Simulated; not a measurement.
Computed results, one entry a study.

### Simulated STM of Pb(332)

The cell holds 18 atoms: 18 Pb. Its edges and angles: a = 3.500 Å, b = 16.417 Å, c = 25.970 Å, α = 90.0°, β = 90.0°, γ = 90.0°. Vacuum lies along c.

| Quantity | Value |
| --- | --- |
| method | plane-wave DFT, PBE, built-in PAW; Tersoff-Hamann images (and 1 further level or step) |
| program | unnamed code |
| settings of one run | cutoff 420 eV, 18×4×1 k-mesh, Fermi-Dirac occupations, smearing width 0.05 eV, surface Pb(332), biases (-0.05, -0.4, -1.2, 0.05, 0.4, 1.2) V, heights (2.5, 4) Å |
| cost | 4 runs, 11 min in all on 8 threads of Arm Neoverse N1, shared host (the runs of this entry) |
| notes | The program’s warnings: xc potential rough in thin density. Windows of 0.1 eV or less hold few states of the mesh, so their images are sensitive to sampling. The in-plane cell was held at the value typed in, not relaxed. Spin-orbit coupling is left out, which matters for the bands of elements this heavy. |
| work function | 3.82 eV |
| filled states, sample bias -0.05 V, setpoint the mean density at 4 Å | corrugation 2.3 Å, highest over Pb |
| filled states, sample bias -0.4 V, setpoint the mean density at 4 Å | corrugation 1.2 Å, highest over Pb |
| filled states, sample bias -1.2 V, setpoint the mean density at 4 Å | corrugation 1.7 Å, highest over Pb |
| empty states, sample bias +0.05 V, setpoint the mean density at 4 Å | corrugation 2.2 Å, highest over Pb |
| empty states, sample bias +0.4 V, setpoint the mean density at 4 Å | corrugation 1.9 Å, highest over Pb |
| empty states, sample bias +1.2 V, setpoint the mean density at 4 Å | corrugation 2.1 Å, highest over Pb |

The bright spots lie over Pb in the filled states and over Pb in the empty states, with corrugations from 1.2 to 2.3 Å. Between 3 and 5 Å the density falls as exp(−2κz) with κ from 0.96 to 1.17 Å⁻¹, so the current drops by a factor of 6.8 to 10 per ångström.

[Hosts, paths, dates, database ids (printed as entryN), source tags and the programs' standing remarks are cut or masked in the printed files.]
